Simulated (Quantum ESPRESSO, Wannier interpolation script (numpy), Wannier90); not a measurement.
# 2H PtTe2 monolayer: spin Hall conductivity from Wannier functions, part 2 of 3

Aim: the intrinsic spin Hall conductivity of 2H PtTe2 monolayer and its change with filling.

Quantum ESPRESSO and Wannier90; PBE, plane waves, spinors with spin–orbit coupling; Wannier interpolation.

So far. Step 3 (Relaxation): Over 12 geometries the lattice constant goes from 3.763 to 3.885 Å and the thickness between the outer atoms from 3.31 to 3.12 Å; the total force ends at 0.0063 eV/Å. Step 4 (The state with spin–orbit coupling): The run, held to time reversal, converged; its Fermi energy lies at 2.06 eV on this program's zero.

## 8. Wannier90

Level of this step: PBE plane-wave DFT on spinors with spin-orbit coupling, PseudoDojo norm-conserving fully relativistic potentials; Wannier functions (Wannier90).

The subspace is chosen for smoothness across the zone with the frozen states kept; with no localisation steps the functions are the projections of the trial orbitals on that subspace.

w.win

```
num_wann = 28
num_bands = 94
exclude_bands = 1-28
dis_win_max = 18.52
dis_froz_max = 4.0
dis_num_iter = 40
dis_conv_tol = 1e-7
dis_mix_ratio = 0.8
num_iter = 0
conv_tol = 1e-6
conv_window = 4
num_print_cycles = 50
guiding_centres = true
spinors = true
spn_formatted = true
write_u_matrices = true
begin projections
f=-0.000000,-0.000000,0.500000:s;d
f=0.333333,0.666667,0.594341:s;p
f=0.333333,0.666667,0.405659:s;p
end projections
begin unit_cell_cart
ang
 3.88513987 0.00000000 0.00000000
 -1.94256993 3.36462982 0.00000000
 0.00000000 0.00000000 16.55000000
end unit_cell_cart
begin atoms_frac
Pt -0.00000000 -0.00000000 0.50000000
Te 0.33333333 0.66666667 0.59434062
Te 0.33333333 0.66666667 0.40565938
end atoms_frac
mp_grid = 4 4 1
begin kpoints
 0.0000000000 0.0000000000 0.0000000000
 0.0000000000 0.2500000000 0.0000000000
 0.0000000000 0.5000000000 0.0000000000
 ... (the rest of the uniform mesh)
end kpoints
```

Run with:

```
> OMP_NUM_THREADS=1 mpirun -n 4 wannier90.x w > wannier90.out
```

Output:

```text
[excerpt: banners, tables of k-points and intermediate centres left out]
                                    SYSTEM
                                    ------
                              Lattice Vectors (Ang)
                    a_1     3.885140   0.000000   0.000000
                    a_2    -1.942570   3.364630   0.000000
                    a_3     0.000000   0.000000  16.550000
                   Unit Cell Volume:     216.34255  (Ang^3)
                        Reciprocal-Space Vectors (Ang^-1)
                    b_1     1.617235   0.933711  -0.000000
                    b_2     0.000000   1.867422   0.000000
                    b_3     0.000000  -0.000000   0.379649
 *----------------------------------------------------------------------------*
 |   Site       Fractional Coordinate          Cartesian Coordinate (Ang)     |
 +----------------------------------------------------------------------------+
 | pt   1   0.00000   0.00000   0.50000   |    0.00000   0.00000   8.27500    |
 | te   1   0.33333   0.66667   0.59434   |   -0.00000   2.24309   9.83634    |
 | te   2   0.33333   0.66667   0.40566   |   -0.00000   2.24309   6.71366    |
 *----------------------------------------------------------------------------*
                                ------------
[... cut ...]
  WF centre and spread   10  ( -0.000000, -0.043982,  8.275000 )     1.08022560
  WF centre and spread   11  ( -0.000000,  0.043971,  8.275000 )     1.08022481
  WF centre and spread   12  ( -0.000000,  0.043971,  8.275000 )     1.08022481
  WF centre and spread   13  ( -0.000018,  2.243097,  9.813358 )     1.48555439
  WF centre and spread   14  ( -0.000018,  2.243097,  9.813358 )     1.48555438
  WF centre and spread   15  ( -0.000002,  2.243087,  9.928829 )     2.50445758
  WF centre and spread   16  ( -0.000002,  2.243087,  9.928829 )     2.50445756
  WF centre and spread   17  (  0.000017,  2.257374,  9.780555 )     2.43184055
  WF centre and spread   18  (  0.000017,  2.257374,  9.780555 )     2.43184051
  WF centre and spread   19  ( -0.000001,  2.227938,  9.780557 )     2.43189457
  WF centre and spread   20  ( -0.000001,  2.227938,  9.780557 )     2.43189454
  WF centre and spread   21  ( -0.000018,  2.243097,  6.736642 )     1.48555438
  WF centre and spread   22  ( -0.000018,  2.243097,  6.736642 )     1.48555439
  WF centre and spread   23  ( -0.000002,  2.243087,  6.621171 )     2.50445757
  WF centre and spread   24  ( -0.000002,  2.243087,  6.621171 )     2.50445758
  WF centre and spread   25  (  0.000017,  2.257374,  6.769445 )     2.43184053
  WF centre and spread   26  (  0.000017,  2.257374,  6.769445 )     2.43184056
  WF centre and spread   27  ( -0.000001,  2.227938,  6.769443 )     2.43189455
  WF centre and spread   28  ( -0.000001,  2.227938,  6.769443 )     2.43189459
  Sum of centres and spreads ( -0.000052, 35.886194,231.700000 )    50.08067037
         Spreads (Ang^2)       Omega I      =    36.765718020
        ================       Omega D      =     0.025041233
                               Omega OD     =    13.289911226
    Final Spread (Ang^2)       Omega Total  =    50.080670479
 Writing checkpoint file w.chk... done
 *---------------------------------------------------------------------------*
 |                               PLOTTING                                    |
 *---------------------------------------------------------------------------*
 *===========================================================================*
 *===========================================================================*
 All done: wannier90 exiting
```

Hardware: 4 MPI ranks of Arm Neoverse V2, shared host.

Wannier90's subspace iteration was stopped at its cap, which is common practice; the check of the interpolation is the first test of the model.

Numbers from this step:

* gauge-invariant spread: 36.77 Å²
* diagonal spread: 0.02504 Å²
* off-diagonal spread: 13.29 Å²
* total spread: 50.08 Å²

## 9. Check of the interpolation

Before any sum the model is held against the path.

w.win

```
(the same file with)
geninterp = true
```

Run with:

```
> OMP_NUM_THREADS=1 postw90.x w > geninterp.out
```

Output:

```text
[excerpt: banners, tables of k-points and intermediate centres left out]
                                    SYSTEM
                                    ------
                              Lattice Vectors (Ang)
                    a_1     3.885140   0.000000   0.000000
                    a_2    -1.942570   3.364630   0.000000
                    a_3     0.000000   0.000000  16.550000
                   Unit Cell Volume:     216.34255  (Ang^3)
                        Reciprocal-Space Vectors (Ang^-1)
                    b_1     1.617235   0.933711  -0.000000
                    b_2     0.000000   1.867422   0.000000
                    b_3     0.000000  -0.000000   0.379649
 *----------------------------------------------------------------------------*
 |   Site       Fractional Coordinate          Cartesian Coordinate (Ang)     |
 +----------------------------------------------------------------------------+
 | pt   1   0.00000   0.00000   0.50000   |    0.00000   0.00000   8.27500    |
 | te   1   0.33333   0.66667   0.59434   |   -0.00000   2.24309   9.83634    |
 | te   2   0.33333   0.66667   0.40566   |   -0.00000   2.24309   6.71366    |
 *----------------------------------------------------------------------------*
 *-------------------------------- POSTW90 -----------------------------------*
 |  Number of Wannier Functions               :                28             |
 |  Number of electrons per state             :                 1             |
 |  Scissor shift applied to conduction bands :             0.000             |
 |  Number of valence bands                   :       not defined             |
 |  Fermi energy (eV)                         :             0.000             |
 |  Output verbosity (1=low, 5=high)          :                 1             |
[... cut ...]
 *----------------------------------------------------------------------------*
 *----------------------------------------------------------------------------*
 *------------------------Generic Band Interpolation--------------------------*
 |  Compute Properties at given k-points      :                 T             |
 |  Calculate band gradients                  :                 F             |
 |  Write data into a single file             :                 T             |
 *----------------------------------------------------------------------------*
 *---------------------------------- K-MESH ----------------------------------*
 +----------------------------------------------------------------------------+
 |                    Distance to Nearest-Neighbour Shells                    |
 |                    ------------------------------------                    |
 |          Shell             Distance (Ang^-1)          Multiplicity         |
 |          -----             -----------------          ------------         |
 +----------------------------------------------------------------------------+
 | The b-vectors are chosen automatically                                     |
 | The following shells are used:                       1,  2                 |
 +----------------------------------------------------------------------------+
 |                        Shell   # Nearest-Neighbours                        |
 |                        -----   --------------------                        |
 |                          1               2                                 |
 |                          2               6                                 |
 +----------------------------------------------------------------------------+
 | Completeness relation is fully satisfied [Eq. (B1), PRB 56, 12847 (1997)]  |
 +----------------------------------------------------------------------------+
 |                  b_k Vectors (Ang^-1) and Weights (Ang^2)                  |
 |                  ----------------------------------------                  |
 |            No.         b_k(x)      b_k(y)      b_k(z)        w_b           |
 |            ---        --------------------------------     --------        |
 +----------------------------------------------------------------------------+
 |                           b_k Directions (Ang^-1)                          |
 |                           -----------------------                          |
 |            No.           x           y           z                         |
 |            ---        --------------------------------                     |
 +----------------------------------------------------------------------------+
 Reading restart information from file w.chk :
 written on   at 00:48:29 ... done
 *---------------------------------------------------------------------------*
 |                      Generic Band Interpolation routines                  |
 *---------------------------------------------------------------------------*
 |                                All done.                                  |
 *---------------------------------------------------------------------------*
 *===========================================================================*
 *===========================================================================*
 All done: postw90 exiting
```

Wannier model against the run's bands. Electronic bands along the path, in eV, zero at the Fermi level; # counts the bands kept:

```csv
point,#15,#16,#17,#18,#19,#20,#21,#22
Γ,0.56,0.56,0.81,0.81,1.05,1.05,1.36,1.36
halfway,-0.99,-0.99,-0.41,-0.41,0.18,0.18,1.18,1.18
M,-2.25,-2.25,-1.59,-1.59,1.21,1.21,1.34,1.34
halfway,-2.52,-2.43,-1.60,-1.11,0.55,0.55,1.26,1.36
K,-2.77,-2.73,-1.54,-0.87,-0.09,-0.03,1.28,1.44
halfway,-1.38,-1.10,-0.93,-0.76,-0.03,0.20,1.06,1.14
Γ,0.56,0.56,0.81,0.81,1.05,1.05,1.36,1.36
```

The same for DFT:

```csv
point,#15,#16,#17,#18,#19,#20,#21,#22
Γ,0.56,0.56,0.81,0.81,1.05,1.05,1.36,1.36
M,-2.25,-2.25,-1.59,-1.59,1.21,1.21,1.34,1.34
K,-2.77,-2.74,-1.53,-0.88,0.00,0.05,1.30,1.47
Γ,0.56,0.56,0.81,0.81,1.05,1.05,1.36,1.36
```

Numbers from this step:

* miss along the path near the Fermi energy, r.m.s.: 0.0316 eV
* miss along the path near the Fermi energy, largest: 0.122 eV

(Continued in part 3 of 3.)

[Logs and program files are shortened in this print: banners, set-up blocks, solver, clock and traceback lines can be left out without a mark of their own.]

[Logs are printed without paths, hosts, clocks, repeated set-up lines and the standing remarks that a program may print on its own settings, such as how far it seeks lower states.]

[Hosts, paths, dates, database ids (printed as entryN), source tags and the programs' standing remarks are cut or masked in the printed files.]

[Where a cell is said to come from a database of computed structures, the database is the Materials Project.]

[Lattice constants of own cells that a recipe calls measured were typed without a cited source.]

[This study's Quantum ESPRESSO runs used version 7.5.]
